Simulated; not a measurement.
# K (Im-3m): electron–phonon coupling and resistivity, part 2 of 4

Wanted: the electron–phonon coupling λ, α²F(ω) and the phonon-limited resistivity of K (Im-3m), on meshes from cheap to dear.

DFT PBE, scalar-relativistic, plane waves, PAW; PAW set soft_1.

So far. Step 2 (Relaxation): The largest force is now zero by symmetry and the largest stress component 0.0056 GPa, small enough for phonons. The relaxed cell has a = 5.286 Å (conventional setting).

**3. Coupling and resistivity: q 2×2×2, k 6×6×6, scattering 8×8×8**

Phonons, couplings and the Boltzmann equation in one run.

Contents of input.yaml:

```yaml
crystal:
  lattice:
    - [-2.6429320685, 2.6429320685, 2.6429320685]
    - [2.6429320685, -2.6429320685, 2.6429320685]
    - [2.6429320685, 2.6429320685, -2.6429320685]
  atoms:
    - { symbol: K, position: [0.0, 0.0, 0.0] }
kpoints:
  mp_grid: { grid: [6, 6, 6] }
hamiltonian:
  xc: pbe
  pseudopotentials: { kind: paw, paw: { folder: soft_1 } }
scf:
  occupations: { method: methfessel_paxton, width: 0.2 }
output:
  eigenvalues: true
phonons:
  method: dfpt
  qmesh: [2, 2, 2]
  temperatures: { t_max: 1000, t_step: 50 }
  qpath:
    path:
      - [[0.0, 0.0, 0.0], [0.5, -0.5, 0.5], [0.0, 0.0, 0.5], [0.0, 0.0, 0.0], [0.25, 0.25, 0.25], [0.5, -0.5, 0.5]]
      - [[0.25, 0.25, 0.25], [0.0, 0.0, 0.5]]
    npoints: 6
  electrical_resistivity:
    mesh: [8, 8, 8]
    temperatures: [20.0, 50.0, 80.0, 100.0, 150.0, 200.0, 273.0, 300.0, 400.0, 500.0, 600.0, 800.0]
  superconductivity: { mesh: [8, 8, 8] }
```

Command:

```sh
$ dft run input.yaml --threads 16 --pin off --max-ram 92160MiB --backend cuda --events-out ev --progress --plain --runs-dir out --max-vram 78GiB
```

Numbers of over 12 decimals in the logs are rounded to 6 here.

The program printed:

```text
[...]
Crystal: 1 atoms, lattice volume = 73.844 Å³
Basis set: ecut = 420 eV, 1481 PW (Γ), exchange–correlation on 64×64×64 points (8 copies of the dense FFT grid, shifted against one another)
Bands: 9, of which v1, the nominal top of the filled ones, is band 5 counted from 1 (4 counted from 0)
Symmetry: 48 space group operations
k-points: 16 of 216
[...]
SCF iter   1: F=—  HF=-1537.774622 eV  |F-HF|=—  |Δ(HF+E_count)|=         —  Δρ=3.26e-3  dr2=1.87e-2  ethr=3.10e-3  ⟨swp⟩=4.7  Hψ=994  notcnv=0
[...]
SCF iter   2: F=—  HF=-1537.769783 eV  |F-HF|=—  |Δ(HF+E_count)|=   4.84e-3  S|Δr|=    0.00e0  Δρ=1.23e-3  dr2=2.33e-3  ethr=2.07e-4  ⟨swp⟩=2.2  Hψ=339  notcnv=0
[...]
SCF iter   7: F=-1537.770222 eV  HF=-1537.770222 eV  |F-HF|=9.09e-13  |Δ(HF+E_count)|=  7.96e-11  S|Δr|=    0.00e0  Δρ=2.67e-8  dr2=2.50e-13  ethr=1.00e-12  ⟨swp⟩=3.9  Hψ=818  notcnv=0
SCF 1 converged in 7 iterations: F = -1537.770222 eV  dr2 = 2.50e-13
[...]
NSCF: frozen V_eff on 16 k-points, pencils in batches of 32, up to order 36
[...]
NSCF: frozen V_eff on 16 k-points
[...]
DFPT response loops at q = (0, 0, 0) (fractional): preconditioner auto → Kerker (q_TF=auto, 1.921 Å⁻¹) (partly filled bands, converged f_vac=0.000); β = 1.00, the filter's whole step (`scf.mixing.beta` (0.50) is not read by the response loops under this deck's `scf.mixing.preconditioner`; to damp them name `kerker` or `kerker_dos`, under which they read `scf.mixing.beta`, and type it under 1.00, their step now; both keys bind the ground state too); Anderson in place of MSR1; while a model of the screening serves, it and β = 1 on shorter waves in the place of filter and β
[...]
SCF iter   1: F=—  HF=-1537.774622 eV  |F-HF|=—  |Δ(HF+E_count)|=         —  Δρ=3.26e-3  dr2=1.87e-2  ethr=3.10e-3  ⟨swp⟩=4.7  Hψ=994  notcnv=0
[...]
SCF iter   7: F=-1537.770222 eV  HF=-1537.770222 eV  |F-HF|=9.09e-13  |Δ(HF+E_count)|=  7.96e-11  S|Δr|=    0.00e0  Δρ=2.63e-8  dr2=2.41e-13  ethr=1.00e-12  ⟨swp⟩=1.8  Hψ=427  notcnv=0
SCF 2 converged in 7 iterations: F = -1537.770222 eV  dr2 = 2.41e-13
[...]
SCF converged after 7 iterations
[...]
mean free path at 80 K (of a tensor a third of its trace): 136 nm by what each carries, 132 by the Fermi surface alone
  Hall coefficient in a weak field at 80 K (a third of the trace): -4.440e-10 m³/C (as a tensor it moves by 15.0 % between the two finest meshes); by each state's relaxation time: -4.459e-10 m³/C; by a constant relaxation time: -4.440e-10 m³/C
[...]
the resistivity times a path that all electrons share, by the Fermi surface of the deck's mesh alone (a third of the trace): 2.254e-15 Ω·m²
  not converged in the mesh (λ; λ_tr; the resistivity at 20 K by 44.23 %; the resistivity at 50 K by 42.97 %; the resistivity at 80 K by 42.77 %; the resistivity at 100 K by 40.39 %; the resistivity at 150 K by 42.27 %; the resistivity at 200 K by 41.73 %; the resistivity at 273 K by 41.01 %; the resistivity at 300 K by 40.86 %; the resistivity at 400 K by 41.01 %; the resistivity at 500 K by 41.75 %; the resistivity [...]
  vibrations of 8 cells: unjudged by the run; compare a larger repeat
  the changes of the potential over all sites missed a rigid shift's by 0.00 % (the site terms' by 0.02 %)
  between the force constants' wavevectors the phonons are obtained by Fourier interpolation alone: along a vector of fewer than three repeats the shortest translation of the supercell is 9.155 Å, and under 11.444 Å the phonon self-energy is left out by default: enlarge phonons.supercell (under dfpt, phonons.qmesh)
--- Superconductivity: potentials and phonons of a 2×2×2 supercell ---
           mesh         λ    ħω_log (meV)  μ* declared at (meV)
          8×8×8    0.1468           5.878                6.769
          4×4×4    0.1544           5.869                6.886
  λ by the species' shares of the modes' patterns: K 0.1468
  with the Fermi level up to 9.2 meV (the hardest mode) off, states and modes as they are: density of states 0.3971 to 0.3995 /eV of one spin and cell, λ 0.1464 to 0.1472
  transition temperature on the deck's mesh (K), isotropic and anisotropic, restricted to the Fermi surface (FSR) and over the full bandwidth (FBW), and the last with the density of states resolved in a narrower window:
        μ*   McMillan   Allen–Dynes      iso. FSR      iso. FBW    aniso. FSR    aniso. FBW  narrow window
      0.08      0.000         0.000    none_found    none_found    none_found    none_found     none_found
      0.10      0.000         0.000    none_found    none_found    none_found    none_found     none_found
      0.12      0.000         0.000    none_found    none_found    none_found    none_found     none_found
      0.13      0.000         0.000    none_found    none_found    none_found    none_found     none_found
      0.14          -             -    none_found    none_found    none_found    none_found     none_found
      0.16          -             -    none_found    none_found    none_found    none_found     none_found
      0.20          -             -    none_found    none_found    none_found    none_found     none_found
  none_found: no transition down to 0.1 K
  isotope coefficients −∂ln Tc/∂ln M under μ* = 0.13, the force constants as they are, of the isotropic transitions restricted to the Fermi surface and over the full bandwidth: K - and -
  not converged in the mesh (λ): between neighbouring meshes, the two finest first, λ moves by 5.19 % and the anisotropic transition temperature over the full bandwidth at μ* = 0.13 by nothing (neither mesh has one); converged means that the two finest part by at most 2.00 % and 5.00 %
  vibrations of 8 cells: unjudged by the run; compare a larger repeat
[...]
```

Wall time 5.7 s (1 × NVIDIA GB200 with 16 threads of Arm Neoverse V2, shared host); peak memory 1.5 GiB; 20 s of CPU time.

The column dr2 measures how far the density is from self-consistency, as an energy; F and HF (Harris–Foulkes) agree once it is small.

This step gave:

```
zero point energy                                                              : 0.009094 eV/cell
share of imaginary modes in the plain interpolation between solved wavevectors : 0
highest frequency, solved or plainly interpolated                              : 74.5 cm⁻¹
Debye temperature (second moment)                                              : 96 K
resistivity at 300 K                                                           : 6.891 μΩ cm
coupling constant λ                                                            : 0.1468
density of states at the Fermi level                                           : 0.3983 states/eV a spin and cell
log mean phonon energy ħω_log                                                  : 5.878 meV
transport coupling constant λ_tr                                               : 0.1001, 0.1001, 0.1001 (xx, yy, zz)
Drude plasma energy                                                            : 4.124, 4.124, 4.124 eV (xx, yy, zz)
resistivity times mean free path                                               : 22.54, 22.54, 22.54 × 10⁻¹⁶ Ω m² (xx, yy, zz)
second-moment phonon energy ħω₂                                                : 6.769 meV
coupling λ by branch                                                           : 0.0343, 0.0162, 0.0962 (branches by rank of frequency)
```

The Eliashberg function α²F has structure finer than the step of the table below, so its rows give means over 0.25 meV, whole bins alone (the curve runs from 0.036 to 9.20 meV). Peaks (meV: height): α²F 8.691: 0.258; α²F tr 6.527: 0.0677, 8.763: 0.185.

Table of Eliashberg function α²F by phonon energy; means over each step:

```
phonon energy (meV)      α²F   α²F tr
               0.25        0        0
               0.50   9.8e-5   1.9e-5
               0.75   2.4e-4   1.0e-4
               1.00   3.6e-4   1.5e-4
               1.25   8.1e-4   4.2e-4
               1.50  0.00160  0.00109
               1.75  0.00306  0.00253
               2.00  0.00552  0.00537
               2.25  0.00869  0.00877
               2.50   0.0122   0.0121
               2.75   0.0160   0.0156
               3.00   0.0193   0.0188
               3.25   0.0222   0.0213
               3.50   0.0298   0.0240
               3.75   0.0324   0.0252
               4.00   0.0309   0.0240
               4.25   0.0305   0.0217
               4.50   0.0298   0.0192
               4.75   0.0288   0.0166
               5.00   0.0285   0.0152
               5.25   0.0304   0.0168
               5.50   0.0335   0.0197
               5.75   0.0373   0.0232
               6.00   0.0453   0.0293
               6.25   0.0572   0.0395
               6.50   0.0747   0.0502
               6.75   0.0685   0.0410
               7.00   0.0681   0.0394
               7.25   0.0684   0.0383
               7.50   0.0715   0.0396
               7.75   0.0889   0.0480
               8.00    0.128   0.0724
               8.25    0.197    0.122
               8.50    0.248    0.166
               8.75    0.250    0.179
               9.00    0.119   0.0856
```

Resistivity, by row:

```
T (K)  ρ_xx (μΩ cm)    ρ_yy    ρ_zz  ρ by Ziman's lowest order, mean  ρ by relaxation times, mean  within 2 % of the coarser mesh
   20        0.1694  0.1694  0.1694                           0.1957                       0.2237                              no
   50        0.9413  0.9413  0.9413                           0.9829                        1.377                              no
   80         1.704   1.704   1.704                            1.757                        2.517                              no
  100         2.193   2.193   2.193                            2.256                        3.243                              no
  150         3.385   3.385   3.385                            3.477                        5.012                              no
  200         4.559   4.559   4.559                            4.683                        6.752                              no
  273         6.262   6.262   6.262                            6.433                        9.278                              no
  300         6.891   6.891   6.891                             7.08                        10.21                              no
  400         9.217   9.217   9.217                            9.474                        13.66                              no
  500         11.55   11.54   11.54                            11.87                        17.12                              no
  600         13.88   13.88   13.88                            14.28                        20.58                              no
  800         18.57   18.57   18.57                            19.15                        27.56                              no
```

By its own test the run is not converged in the mesh. λ = 0.147 and 6.89 μΩ cm at 300 K. The run's own test puts 41 % between its two finest meshes on the component of the resistivity at 300 K that moves most, so it is not converged.

**4. Resistivity: q 3×3×3, k 9×9×9, scattering 12×12×12**

The next rung changes the q mesh, which sets the reach of the force constants and couplings; the k mesh of the density and its response; the scattering mesh, which samples the Fermi surface.

input.yaml, the sections that differ from step 3:

```yaml
kpoints:
  mp_grid: { grid: [9, 9, 9] }
phonons:
  method: dfpt
  qmesh: [3, 3, 3]
  temperatures: { t_max: 1000, t_step: 50 }
  qpath:
    path:
      - [[0.0, 0.0, 0.0], [0.5, -0.5, 0.5], [0.0, 0.0, 0.5], [0.0, 0.0, 0.0], [0.25, 0.25, 0.25], [0.5, -0.5, 0.5]]
      - [[0.25, 0.25, 0.25], [0.0, 0.0, 0.5]]
    npoints: 6
  electrical_resistivity:
    mesh: [12, 12, 12]
    temperatures: [20.0, 50.0, 80.0, 100.0, 150.0, 200.0, 273.0, 300.0, 400.0, 500.0, 600.0, 800.0]
  superconductivity: { mesh: [12, 12, 12] }
# crystal, hamiltonian, scf, output: as in step 3
```

The program printed:

```text
[...]
Crystal: 1 atoms, lattice volume = 73.844 Å³
Basis set: ecut = 420 eV, 1481 PW (Γ), exchange–correlation on 64×64×64 points (8 copies of the dense FFT grid, shifted against one another)
Bands: 9, of which v1, the nominal top of the filled ones, is band 5 counted from 1 (4 counted from 0)
Symmetry: 48 space group operations
k-points: 35 of 729
[...]
0.20          -             -    none_found    none_found    none_found    none_found     none_found
  none_found: no transition down to 0.1 K
[...]
converged in the mesh: between neighbouring meshes, the two finest first, λ moves by 1.16 % and 8.13 % and the anisotropic transition temperature over the full bandwidth at μ* = 0.13 by nothing (neither mesh has one) and nothing (neither mesh has one); converged means that the two finest part by at most 2.00 % and 5.00 %
  vibrations of 27 cells: unjudged by the run; compare a larger repeat
[...]
[key lines of the parts left out:]
SCF converged after 8 iterations
```

It took 12 s on 1 × NVIDIA GB200 with 16 threads; peak memory 3.2 GiB; 82 s of CPU time.

This step gave:

- zero point energy: 0.009341 eV/cell
- highest frequency, solved or plainly interpolated: 78.2 cm⁻¹
- Debye temperature (second moment): 99 K
- resistivity at 300 K: 7.206 μΩ cm
- coupling constant λ: 0.1465
- density of states at the Fermi level: 0.3945 states/eV a spin and cell
- log mean phonon energy ħω_log: 6.054 meV
- transport coupling constant λ_tr: 0.1061, 0.1061, 0.1061 (xx, yy, zz)
- Drude plasma energy: 4.151, 4.151, 4.151 eV (xx, yy, zz)
- resistivity times mean free path: 22.37, 22.37, 22.37 × 10⁻¹⁶ Ω m² (xx, yy, zz)
- second-moment phonon energy ħω₂: 7.037 meV
- coupling λ by branch: 0.0369, 0.0191, 0.0904 (branches by rank of frequency)

The Eliashberg function α²F by phonon energy; read off at these points:

```
phonon energy (meV)      α²F   α²F tr
               0.25        0        0
               0.50   1.0e-4        0
               0.75   1.4e-4        0
               1.00   4.4e-4   1.0e-4
               1.25   9.0e-4   4.0e-4
               1.50  0.00182   9.6e-4
               1.75  0.00346  0.00210
               2.00  0.00612  0.00462
               2.25   0.0102  0.00944
               2.50   0.0168   0.0146
               2.75   0.0182   0.0172
               3.00   0.0196   0.0179
               3.25   0.0219   0.0196
               3.50   0.0244   0.0217
               3.75   0.0270   0.0245
               4.00   0.0283   0.0260
               4.25   0.0270   0.0226
               4.50   0.0259   0.0195
               4.75   0.0286   0.0192
               5.00   0.0287   0.0201
               5.25   0.0299   0.0210
               5.50   0.0315   0.0222
               5.75   0.0341   0.0247
               6.00   0.0383   0.0281
               6.25   0.0462   0.0347
               6.50   0.0530   0.0394
               6.75   0.0585   0.0419
               7.00   0.0641   0.0457
               7.25   0.0630   0.0427
               7.50   0.0657   0.0414
               7.75   0.0735   0.0449
               8.00   0.0846   0.0517
               8.25    0.103   0.0648
               8.50    0.140   0.0878
               8.75    0.232    0.154
               9.00    0.298    0.219
               9.25    0.167    0.116
               9.50   0.0998   0.0665
```

By its own test the run is not converged in the mesh. λ = 0.146 and 7.21 μΩ cm at 300 K, against 0.147 and 6.89 in the run with q 2×2×2, k 6×6×6, scattering 8×8×8 (-0.2 % and +4.6 %). The run's own test puts 12 % between its two finest meshes on the component of the resistivity at 300 K that moves most, more than that change.

**5. Resistivity: q 4×4×4, k 12×12×12, scattering 16×16×16**

The next rung changes the q mesh, which sets the reach of the force constants and couplings; the k mesh of the density and its response; the scattering mesh, which samples the Fermi surface; the phonon self-energy between the q points, now taken in.

input.yaml, the sections that differ from step 4:

```yaml
kpoints:
  mp_grid: { grid: [12, 12, 12] }
phonons:
  method: dfpt
  qmesh: [4, 4, 4]
  temperatures: { t_max: 1000, t_step: 50 }
  qpath:
    path:
      - [[0.0, 0.0, 0.0], [0.5, -0.5, 0.5], [0.0, 0.0, 0.5], [0.0, 0.0, 0.0], [0.25, 0.25, 0.25], [0.5, -0.5, 0.5]]
      - [[0.25, 0.25, 0.25], [0.0, 0.0, 0.5]]
    npoints: 6
  electrical_resistivity:
    mesh: [16, 16, 16]
    temperatures: [20.0, 50.0, 80.0, 100.0, 150.0, 200.0, 273.0, 300.0, 400.0, 500.0, 600.0, 800.0]
  superconductivity: { mesh: [16, 16, 16] }
# crystal, hamiltonian, scf, output: as in step 4
```

The program printed:

```text
[...]
Crystal: 1 atoms, lattice volume = 73.844 Å³
Basis set: ecut = 420 eV, 1481 PW (Γ), exchange–correlation on 64×64×64 points (8 copies of the dense FFT grid, shifted against one another)
Bands: 9, of which v1, the nominal top of the filled ones, is band 5 counted from 1 (4 counted from 0)
Symmetry: 48 space group operations
k-points: 72 of 1728
[...]
0.13          -             -    none_found    none_found    none_found    none_found     none_found
      0.14          -             -    none_found    none_found    none_found    none_found     none_found
      0.16          -             -    none_found    none_found    none_found    none_found     none_found
      0.20          -             -    none_found    none_found    none_found    none_found     none_found
  none_found: no transition down to 0.1 K
[...]
vibrations of 64 cells: unjudged by the run; compare a larger repeat
[...]
[key lines of the parts left out:]
SCF converged after 8 iterations
```

Wall time 22 s (1 × NVIDIA GB200 with 16 threads); peak memory 5.4 GiB; 3 min of CPU time.

This step gave:

```
zero point energy                                 : 0.009287 eV/cell
highest frequency, solved or plainly interpolated : 76.33 cm⁻¹
resistivity at 300 K                              : 6.986 μΩ cm
coupling constant λ                               : 0.1382
density of states at the Fermi level              : 0.3893 states/eV a spin and cell
log mean phonon energy ħω_log                     : 6.037 meV
transport coupling constant λ_tr                  : 0.102, 0.102, 0.102 (xx, yy, zz)
Drude plasma energy                               : 4.144, 4.144, 4.144 eV (xx, yy, zz)
resistivity times mean free path                  : 22.51, 22.51, 22.51 × 10⁻¹⁶ Ω m² (xx, yy, zz)
second-moment phonon energy ħω₂                   : 6.997 meV
coupling λ by branch                              : 0.036, 0.0184, 0.0837 (branches by rank of frequency)
```

Phonon-limited, linearised Boltzmann equation on a 16x16x16 mesh. Table of resistivity, along x by temperature:

```
temperature (K)  resistivity, along x (μΩ cm)
             20                         0.165
             50                         0.950
             80                          1.73
            100                          2.23
            150                          3.44
            200                          4.63
            273                          6.35
            300                          6.99
            400                          9.31
            500                          11.6
            600                          13.9
            800                          18.4
```

By its own test the run is not converged in the mesh. λ = 0.138 and 6.99 μΩ cm at 300 K, against 0.146 and 7.21 in the run with q 3×3×3, k 9×9×9, scattering 12×12×12 (-5.7 % and -3.1 %). N(E_F) moves by -1.3 % and the coupling-weighted phonon energy by -0.6 %; λ goes as N/ω², which would give -0.2 % if the matrix elements stayed. The run's own test puts 6 % between its two finest meshes on the component of the resistivity at 300 K that moves most, more than that change.

(Part 2 of 4 ends here.)

[Logs are printed without paths, hosts, clocks, repeated set-up lines and the standing remarks that a program may print on its own settings, such as how far it seeks lower states.]

[Hosts, paths, dates, database ids (printed as entryN), source tags and the programs' standing remarks are cut or masked in the printed files.]
